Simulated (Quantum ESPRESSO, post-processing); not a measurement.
# AlP/GaP(110) interfaces, stepped through the in-plane cubic lattice constant, part 7 of 10

Aim: how the results for AlP/GaP(110) interfaces change with the in-plane cubic lattice constant.

Quantum ESPRESSO 7.5; plane-wave DFT, PBE, GBRV ultrasoft pseudopotentials.

So far. Step 11 (Relaxing cell and ions, 5.447 Å):  The last row is no step: it is a fresh SCF in the final cell with a new plane-wave basis, +0 meV from the row before. Step 13 (Variable-cell relaxation, 5.447 Å):  The last row is no step: it is a fresh SCF in the final cell with a new plane-wave basis, +0 meV from the row before.

The structure was built from a prototype and need not be the compound's stable phase.

## (14) Self-consistent run, 5.447 Å

The input, m1.bulk.in:

```
&control
  prefix = 'm1.bulk'
  outdir = './out'
  pseudo_dir = './pseudo'
  calculation = 'scf'
  tprnfor = .true.
/
&system
  ibrav = 0
  nat = 4
  ntyp = 2
  ecutwfc = 40
  ecutrho = 200
  occupations = 'smearing'
  smearing = 'fd'
  degauss = 0.002
  nbnd = 28
/
&electrons
  conv_thr = 1e-09
  mixing_beta = 0.4
  electron_maxstep = 120
/
ATOMIC_SPECIES
  Ga  69.7230  ga_pbe_v1.4.uspp.F.UPF
  P   30.9738  p_pbe_v1.5.uspp.F.UPF
CELL_PARAMETERS angstrom
  5.44700000000000 0.00000000000000 0.00000000000000
  0.00000000000000 3.85161063700000 0.00000000000000
  0.00000000000000 0.00000000000000 3.91897842000000
ATOMIC_POSITIONS crystal
  Ga  -0.001195782200 0.000000000000 0.000000000000
  P   0.251196623300 0.500000000000 0.000000000000
  Ga  0.498802522900 0.500000000000 0.500000000000
  P   0.751196636100 0.000000000000 0.500000000000
K_POINTS automatic
  6 8 8 0 0 0
```

Command:

```console
OMP_NUM_THREADS=1 mpirun -n 4 pw.x -nk 4 -in m1.bulk.in > m1.bulk.out
```

The log of the run:

```text
[banner, memory and clock lines left out]
Program PWSCF v.7.5 starts
[...]
Message from routine setup:
[...]
number of electrons       =        48.00
     number of Kohn-Sham states=           28
     kinetic-energy cutoff     =      40.0000  Ry
     charge density cutoff     =     200.0000  Ry
[...]
number of k points=   100  Fermi-Dirac smearing, width (Ry)=  0.0020
[...]
Dense  grid:    26555 G-vectors     FFT dimensions: (  48,  36,  36)
[...]
Starting wfcs are   32 randomized atomic wfcs
[...]
estimated scf accuracy    <      13.98057574 Ry
[...]
estimated scf accuracy    <       1.77145733 Ry
[...]
estimated scf accuracy    <       0.19499434 Ry
[...]
estimated scf accuracy    <       0.00992759 Ry
[...]
estimated scf accuracy    <       0.00047072 Ry
[...]
estimated scf accuracy    <       0.00039723 Ry
[...]
estimated scf accuracy    <       0.00000226 Ry
[...]
estimated scf accuracy    <       0.00000457 Ry
[...]
estimated scf accuracy    <       0.00000002 Ry
[...]
estimated scf accuracy    <       0.00000001 Ry
[...]
the Fermi energy is     8.0767 ev
!    total energy              =    -861.84174504 Ry
     estimated scf accuracy    <          5.9E-10 Ry
     smearing contrib. (-TS)   =      -0.00000000 Ry
     internal energy E=F+TS    =    -861.84174504 Ry
[...]
one-electron contribution =    -796.18351134 Ry
     hartree contribution      =     414.63947440 Ry
     xc contribution           =    -108.98125248 Ry
     ewald contribution        =    -371.31645561 Ry
     convergence has been achieved in  11 iterations
[...]
Total force =     0.000003     Total SCF correction =     0.000003
[...]
```

Elapsed: 32 s, on 4 MPI ranks of Arm Neoverse V2, shared host; peak memory 0.41 GiB; 2.1 min of CPU time.

This step gave:

```
free energy                          : -11725.9543 eV
Fermi energy                         : 8.077 eV
valence top, on the run's zero       : 7.569 eV
conduction bottom, on the run's zero : 9.057 eV
gap by band count                    : 1.488 eV
```

## (15) SCF with pw.x, 5.447 Å

System of this step: AlP/GaP(110) superlattice, 6 + 6 layers, a = 5.447 Å in the plane. The cell holds 24 atoms: 6 Al, 12 P and 6 Ga. Its edges and angles: a = 5.447 Å, b = 3.852 Å, c = 23.539 Å, α = 90.0°, β = 90.0°, γ = 90.0°. The structure's axis is c.

The input, m1.scf.in:

```
&control
  prefix = 'm1.scf'
  outdir = './out'
  pseudo_dir = './pseudo'
  calculation = 'scf'
  tprnfor = .true.
/
&system
  ibrav = 0
  nat = 24
  ntyp = 3
  ecutwfc = 40
  ecutrho = 200
  occupations = 'smearing'
  smearing = 'fd'
  degauss = 0.002
/
&electrons
  conv_thr = 1e-08
  mixing_beta = 0.4
  electron_maxstep = 160
  mixing_mode = 'TF'
  mixing_ndim = 12
/
ATOMIC_SPECIES
  Al  26.9815  al_pbe_v1.uspp.F.UPF
  P   30.9738  p_pbe_v1.5.uspp.F.UPF
  Ga  69.7230  ga_pbe_v1.4.uspp.F.UPF
CELL_PARAMETERS angstrom
  5.44700000000000 0.00000000000000 0.00000000000000
  0.00000000000000 3.85161063700000 0.00000000000000
  0.00000000000000 0.00000000000000 23.53920664500000
ATOMIC_POSITIONS crystal
  Al  -0.001472584700 0.000000000000 0.000000000000
  P   0.251472585300 0.500000000000 0.000000000000
  Al  0.498527412900 0.500000000000 0.083423028104
  P   0.751472586400 0.000000000000 0.083423028104
  Al  -0.001472584700 0.000000000000 0.166846056209
  P   0.251472585300 0.500000000000 0.166846056209
  Al  0.498527412900 0.500000000000 0.250269084313
  P   0.751472586400 0.000000000000 0.250269084313
  Al  -0.001472584700 0.000000000000 0.333692112417
  P   0.251472585300 0.500000000000 0.333692112417
  Al  0.498527412900 0.500000000000 0.417115140522
  P   0.751472586400 0.000000000000 0.417115140522
  Ga  -0.001195782200 0.000000000000 0.500538168626
  P   0.251196623300 0.500000000000 0.500538168626
  Ga  0.498802522900 0.500000000000 0.583781807188
  P   0.751196636100 0.000000000000 0.583781807188
  Ga  -0.001195782200 0.000000000000 0.667025445751
  P   0.251196623300 0.500000000000 0.667025445751
  Ga  0.498802522900 0.500000000000 0.750269084313
  P   0.751196636100 0.000000000000 0.750269084313
  Ga  -0.001195782200 0.000000000000 0.833512722875
  P   0.251196623300 0.500000000000 0.833512722875
  Ga  0.498802522900 0.500000000000 0.916756361438
  P   0.751196636100 0.000000000000 0.916756361438
K_POINTS automatic
  4 6 1 0 0 0
```

Command:

```console
OMP_NUM_THREADS=1 mpirun -n 4 pw.x -nk 2 -in m1.scf.in > m1.scf.out
```

The log of the run:

```text
[banner, memory and clock lines left out]
Program PWSCF v.7.5 starts
[...]
Message from routine setup:
[...]
number of electrons       =       192.00
     number of Kohn-Sham states=          115
     kinetic-energy cutoff     =      40.0000  Ry
     charge density cutoff     =     200.0000  Ry
[...]
number of k points=    12  Fermi-Dirac smearing, width (Ry)=  0.0020
[...]
Dense  grid:   159223 G-vectors     FFT dimensions: (  48,  36, 216)
[...]
Starting wfcs are  144 randomized atomic wfcs
[...]
negative rho (up, down):  1.927E-04 0.000E+00
[...]
estimated scf accuracy    <    1960.70560879 Ry
[...]
negative rho (up, down):  9.447E-01 0.000E+00
[...]
estimated scf accuracy    <    1323.33366531 Ry
[...]
negative rho (up, down):  2.874E-01 0.000E+00
[...]
estimated scf accuracy    <      29.35101037 Ry
[...]
negative rho (up, down):  4.285E-03 0.000E+00
[...]
estimated scf accuracy    <       7.94588304 Ry
[...]
negative rho (up, down):  3.761E-03 0.000E+00
[...]
estimated scf accuracy    <      46.12602918 Ry
[...]
negative rho (up, down):  4.724E-03 0.000E+00
[...]
estimated scf accuracy    <      30.18494085 Ry
[...]
negative rho (up, down):  1.850E-02 0.000E+00
[...]
estimated scf accuracy    <       2.37003206 Ry
[...]
negative rho (up, down):  1.392E-02 0.000E+00
[...]
estimated scf accuracy    <       0.78925584 Ry
[...]
negative rho (up, down):  3.478E-03 0.000E+00
[...]
estimated scf accuracy    <       0.65873252 Ry
[...]
estimated scf accuracy    <       0.44578997 Ry
[...]
estimated scf accuracy    <       0.26935951 Ry
[...]
negative rho (up, down):  1.245E-05 0.000E+00
[...]
estimated scf accuracy    <       0.18279479 Ry
[...]
negative rho (up, down):  7.745E-07 0.000E+00
[...]
estimated scf accuracy    <       0.06582344 Ry
[...]
estimated scf accuracy    <       0.03377035 Ry
[...]
estimated scf accuracy    <       0.00567433 Ry
[...]
estimated scf accuracy    <       0.00350510 Ry
[...]
estimated scf accuracy    <       0.00051317 Ry
[...]
estimated scf accuracy    <       0.00004854 Ry
[...]
estimated scf accuracy    <       0.00001591 Ry
[...]
estimated scf accuracy    <       0.00000122 Ry
[...]
estimated scf accuracy    <       0.00000075 Ry
[...]
estimated scf accuracy    <       0.00000021 Ry
[...]
estimated scf accuracy    <       0.00000005 Ry
[...]
estimated scf accuracy    <       0.00000003 Ry
[...]
estimated scf accuracy    <       0.00000002 Ry
[...]
estimated scf accuracy    <       0.00000002 Ry
[...]
the Fermi energy is     7.0436 ev
!    total energy              =   -2719.42524764 Ry
     estimated scf accuracy    <          7.0E-09 Ry
     smearing contrib. (-TS)   =      -0.00000000 Ry
     internal energy E=F+TS    =   -2719.42524764 Ry
[...]
one-electron contribution =   -5341.62012714 Ry
     hartree contribution      =    2738.11629194 Ry
     xc contribution           =    -388.36402195 Ry
     ewald contribution        =     272.44260952 Ry
     convergence has been achieved in  27 iterations
[...]
Total force =     0.006065     Total SCF correction =     0.000530
[...]
```

Wall time 6.7 min (4 MPI ranks); peak memory 1.5 GiB; 27 min of CPU time.

Read from the output:

```
free energy  : -36999.6654 eV
Fermi energy : 7.044 eV
```

## (16) The line-up

Numbers from this step:

```
mean potential in the stack, first crystal                       : 2.173 eV
valence top over the bulk's mean potential, first crystal        : 3.854 eV
conduction bottom over the bulk's mean potential, first crystal  : 5.340 eV
slope of the running mean in the stack, first crystal            : -1.92e-4 eV/Å
period along the stack, first crystal                            : 3.927 Å
mean potential in the stack, second crystal                      : 1.978 eV
valence top over the bulk's mean potential, second crystal       : 4.520 eV
conduction bottom over the bulk's mean potential, second crystal : 6.008 eV
slope of the running mean in the stack, second crystal           : 2.14e-4 eV/Å
period along the stack, second crystal                           : 3.919 Å
```

## (17) Relaxing cell and ions, 5.533 Å

System of this step: AlP, held at a = 5.533 Å in the (110) plane. The structure is orthorhombic, space group Imm2 (No. 44). The conventional cell has a = 3.894 Å, b = 3.912 Å, c = 5.533 Å, α = 90.00°, β = 90.00°, γ = 90.00°. Al has 4 P at 2.39 to 2.40 Å nearest. P has 4 Al at 2.39 to 2.40 Å nearest. Farther neighbours are not listed.

The input, m6.first.relax.in:

```
&control
  prefix = 'm6.first.relax'
  outdir = './out'
  pseudo_dir = './pseudo'
  nstep = 70
  forc_conv_thr = 0.0004
  calculation = 'vc-relax'
/
&system
  ibrav = 0
  nat = 4
  ntyp = 2
  ecutwfc = 48
  ecutrho = 240
  occupations = 'smearing'
  smearing = 'fd'
  degauss = 0.002
/
&electrons
  conv_thr = 1e-09
  mixing_beta = 0.4
  electron_maxstep = 120
/
&ions
/
&cell
  cell_dofree = 'z'
  press_conv_thr = 0.4
/
ATOMIC_SPECIES
  Al  26.9815  al_pbe_v1.uspp.F.UPF
  P   30.9738  p_pbe_v1.5.uspp.F.UPF
CELL_PARAMETERS angstrom
  5.53300000000000 0.00000000000000 0.00000000000000
  0.00000000000000 3.91242182030517 0.00000000000000
  0.00000000000000 0.00000000000000 3.89403343774973
ATOMIC_POSITIONS crystal
  Al  0.000000000000 0.000000000000 0.000000000000
  P   0.250000000000 0.500000000000 0.000000000000
  Al  0.500000000000 0.500000000000 0.500000000000
  P   0.750000000000 0.000000000000 0.500000000000
K_POINTS automatic
  3 4 4 0 0 0
```

Command:

```console
OMP_NUM_THREADS=1 mpirun -n 4 pw.x -nk 2 -in m6.first.relax.in > m6.first.relax.out
```

The log of the run:

```text
[banner, memory and clock lines left out]
Program PWSCF v.7.5 starts
[...]
Message from routine setup:
[...]
number of electrons       =        16.00
     number of Kohn-Sham states=           12
     kinetic-energy cutoff     =      48.0000  Ry
     charge density cutoff     =     240.0000  Ry
[...]
number of k points=    18  Fermi-Dirac smearing, width (Ry)=  0.0020
[...]
Dense  grid:    35779 G-vectors     FFT dimensions: (  54,  40,  40)
[...]
Starting wfcs are   16 randomized atomic wfcs
[...]
estimated scf accuracy    <       0.18525691 Ry
[...]
estimated scf accuracy    <       0.02697821 Ry
[...]
estimated scf accuracy    <       0.00453746 Ry
[...]
estimated scf accuracy    <       0.00002363 Ry
[...]
estimated scf accuracy    <       0.00000767 Ry
[...]
estimated scf accuracy    <       0.00000045 Ry
[...]
estimated scf accuracy    <       0.00000019 Ry
[...]
estimated scf accuracy    <       0.00000002 Ry
[...]
the Fermi energy is     5.4664 ev
!    total energy              =     -44.63090892 Ry
     estimated scf accuracy    <          1.7E-10 Ry
     smearing contrib. (-TS)   =      -0.00000000 Ry
     internal energy E=F+TS    =     -44.63090892 Ry
[...]
one-electron contribution =       6.45145547 Ry
     hartree contribution      =       3.81924313 Ry
     xc contribution           =     -20.42798238 Ry
     ewald contribution        =     -34.47362514 Ry
     convergence has been achieved in   9 iterations
[...]
Total force =     0.002606     Total SCF correction =     0.000009
[...]
estimated scf accuracy    <       0.00000020 Ry
[...]
estimated scf accuracy    <       0.00000004 Ry
[...]
estimated scf accuracy    <          4.3E-09 Ry
[...]
the Fermi energy is     5.4647 ev
!    total energy              =     -44.63091446 Ry
     estimated scf accuracy    <          1.8E-10 Ry
     smearing contrib. (-TS)   =      -0.00000000 Ry
     internal energy E=F+TS    =     -44.63091446 Ry
[...]
one-electron contribution =       6.45204789 Ry
     hartree contribution      =       3.81913062 Ry
     xc contribution           =     -20.42804241 Ry
     ewald contribution        =     -34.47405056 Ry
     convergence has been achieved in   4 iterations
[...]
Total force =     0.001617     Total SCF correction =     0.000016
[...]
estimated scf accuracy    <       0.00000021 Ry
[...]
estimated scf accuracy    <       0.00000005 Ry
[...]
estimated scf accuracy    <          4.6E-09 Ry
[...]
estimated scf accuracy    <          3.3E-10 Ry
[...]
estimated scf accuracy    <          1.8E-11 Ry
[...]
the Fermi energy is     5.4643 ev
!    total energy              =     -44.63091796 Ry
     estimated scf accuracy    <          5.7E-12 Ry
     smearing contrib. (-TS)   =      -0.00000000 Ry
     internal energy E=F+TS    =     -44.63091796 Ry
[...]
one-electron contribution =       6.45450842 Ry
     hartree contribution      =       3.81870031 Ry
     xc contribution           =     -20.42834104 Ry
     ewald contribution        =     -34.47578565 Ry
     convergence has been achieved in   6 iterations
[...]
Total force =     0.000593     Total SCF correction =     0.000003
[...]
estimated scf accuracy    <       0.00000011 Ry
[...]
estimated scf accuracy    <       0.00000003 Ry
[...]
estimated scf accuracy    <          2.2E-09 Ry
[...]
estimated scf accuracy    <          3.9E-10 Ry
[...]
estimated scf accuracy    <          2.1E-11 Ry
[...]
the Fermi energy is     5.4657 ev
!    total energy              =     -44.63091907 Ry
     estimated scf accuracy    <          7.6E-12 Ry
     smearing contrib. (-TS)   =      -0.00000000 Ry
     internal energy E=F+TS    =     -44.63091907 Ry
[...]
one-electron contribution =       6.45856872 Ry
     hartree contribution      =       3.81801219 Ry
     xc contribution           =     -20.42885551 Ry
     ewald contribution        =     -34.47864447 Ry
     convergence has been achieved in   6 iterations
[...]
Total force =     0.000111     Total SCF correction =     0.000003
[...]
estimated scf accuracy    <          7.7E-09 Ry
[...]
estimated scf accuracy    <          1.9E-09 Ry
[...]
estimated scf accuracy    <          6.3E-11 Ry
[...]
the Fermi energy is     5.4672 ev
!    total energy              =     -44.63091928 Ry
     estimated scf accuracy    <          5.9E-12 Ry
     smearing contrib. (-TS)   =      -0.00000000 Ry
     internal energy E=F+TS    =     -44.63091928 Ry
[...]
one-electron contribution =       6.46090241 Ry
     hartree contribution      =       3.81762527 Ry
     xc contribution           =     -20.42915926 Ry
     ewald contribution        =     -34.48028769 Ry
     convergence has been achieved in   4 iterations
[...]
Total force =     0.000154     Total SCF correction =     0.000001
[...]
number of electrons       =        16.00
     number of Kohn-Sham states=           12
     kinetic-energy cutoff     =      48.0000  Ry
     charge density cutoff     =     240.0000  Ry
[...]
number of k points=    18  Fermi-Dirac smearing, width (Ry)=  0.0020
[...]
Dense  grid:    35759 G-vectors     FFT dimensions: (  54,  40,  40)
[...]
Starting wfcs are   16 randomized atomic wfcs
[...]
estimated scf accuracy    <       0.18972199 Ry
[...]
estimated scf accuracy    <       0.02549977 Ry
[...]
estimated scf accuracy    <       0.00429565 Ry
[...]
estimated scf accuracy    <       0.00001939 Ry
[...]
estimated scf accuracy    <       0.00000742 Ry
[...]
estimated scf accuracy    <       0.00001164 Ry
[...]
estimated scf accuracy    <       0.00000011 Ry
[...]
estimated scf accuracy    <       0.00000006 Ry
[...]
estimated scf accuracy    <          1.7E-09 Ry
[...]
estimated scf accuracy    <          1.4E-10 Ry
[...]
estimated scf accuracy    <          1.0E-10 Ry
[...]
the Fermi energy is     5.3860 ev
!    total energy              =     -44.63091923 Ry
     estimated scf accuracy    <          3.0E-12 Ry
     smearing contrib. (-TS)   =      -0.00000000 Ry
     internal energy E=F+TS    =     -44.63091923 Ry
[...]
one-electron contribution =       6.46090236 Ry
     hartree contribution      =       3.81762495 Ry
     xc contribution           =     -20.42915885 Ry
     ewald contribution        =     -34.48028769 Ry
     convergence has been achieved in  12 iterations
[...]
Total force =     0.000153     Total SCF correction =     0.000001
[...]
```

Wall time 18 s (4 MPI ranks); peak memory 0.34 GiB; 73 s of CPU time.

Little changed from the start: no atom moved by 0.005 Å and no cell edge by 0.1 %.

 The last row is no step: it is a fresh SCF in the final cell with a new plane-wave basis, +0 meV from the row before.

Numbers from this step:

```
free energy  : -607.2346 eV
Fermi energy : 5.386 eV
```

## (18) Ground state, 5.533 Å

The input, m6.first.bulk.in:

```
&control
  prefix = 'm6.first.bulk'
  outdir = './out'
  pseudo_dir = './pseudo'
  calculation = 'scf'
  tprnfor = .true.
/
&system
  ibrav = 0
  nat = 4
  ntyp = 2
  ecutwfc = 40
  ecutrho = 200
  occupations = 'smearing'
  smearing = 'fd'
  degauss = 0.002
  nbnd = 12
/
&electrons
  conv_thr = 1e-09
  mixing_beta = 0.4
  electron_maxstep = 120
/
ATOMIC_SPECIES
  Al  26.9815  al_pbe_v1.uspp.F.UPF
  P   30.9738  p_pbe_v1.5.uspp.F.UPF
CELL_PARAMETERS angstrom
  5.53300000000000 0.00000000000000 0.00000000000000
  0.00000000000000 3.91242182000000 0.00000000000000
  0.00000000000000 0.00000000000000 3.89183627800000
ATOMIC_POSITIONS crystal
  Al  0.000381049800 0.000000000000 0.000000000000
  P   0.249618941800 0.500000000000 0.000000000000
  Al  0.500381044800 0.500000000000 0.500000000000
  P   0.749618963700 0.000000000000 0.500000000000
K_POINTS automatic
  6 8 8 0 0 0
```

Command:

```console
OMP_NUM_THREADS=1 mpirun -n 4 pw.x -nk 4 -in m6.first.bulk.in > m6.first.bulk.out
```

The log of the run:

```text
[banner, memory and clock lines left out]
Program PWSCF v.7.5 starts
[...]
Message from routine setup:
[...]
number of electrons       =        16.00
     number of Kohn-Sham states=           12
     kinetic-energy cutoff     =      40.0000  Ry
     charge density cutoff     =     200.0000  Ry
[...]
number of k points=   100  Fermi-Dirac smearing, width (Ry)=  0.0020
[...]
Dense  grid:    27183 G-vectors     FFT dimensions: (  48,  36,  36)
[...]
Starting wfcs are   16 randomized atomic wfcs
[...]
estimated scf accuracy    <       0.18123748 Ry
[...]
estimated scf accuracy    <       0.02628340 Ry
[...]
estimated scf accuracy    <       0.00443488 Ry
[...]
estimated scf accuracy    <       0.00002178 Ry
[...]
estimated scf accuracy    <       0.00000592 Ry
[...]
estimated scf accuracy    <       0.00000051 Ry
[...]
estimated scf accuracy    <       0.00000020 Ry
[...]
the Fermi energy is     5.4611 ev
!    total energy              =     -44.63548141 Ry
     estimated scf accuracy    <          7.8E-10 Ry
     smearing contrib. (-TS)   =      -0.00000000 Ry
     internal energy E=F+TS    =     -44.63548141 Ry
[...]
one-electron contribution =       6.46487031 Ry
     hartree contribution      =       3.80392777 Ry
     xc contribution           =     -20.42399178 Ry
     ewald contribution        =     -34.48028770 Ry
     convergence has been achieved in   8 iterations
[...]
Total force =     0.000126     Total SCF correction =     0.000026
[...]
```

Elapsed: 9.7 s, on 4 MPI ranks; peak memory 0.35 GiB.

This step gave:

* free energy: -607.2967 eV
* Fermi energy: 5.461 eV
* valence top, on the run's zero: 4.713 eV
* conduction bottom, on the run's zero: 6.332 eV
* gap by band count: 1.619 eV

(Part 7 of 10 ends here.)

[Logs are printed without paths, hosts, clocks, repeated set-up lines and the standing remarks that a program may print on its own settings, such as how far it seeks lower states.]

[Hosts, paths, dates, database ids (printed as entryN), source tags and the programs' standing remarks are cut or masked in the printed files.]

[Maps of the electrostatic potential energy from the unnamed code leave out the sawtooth potential of an applied field or a dipole correction, so their vacuum need not be flat; planar profiles and work functions include it.]
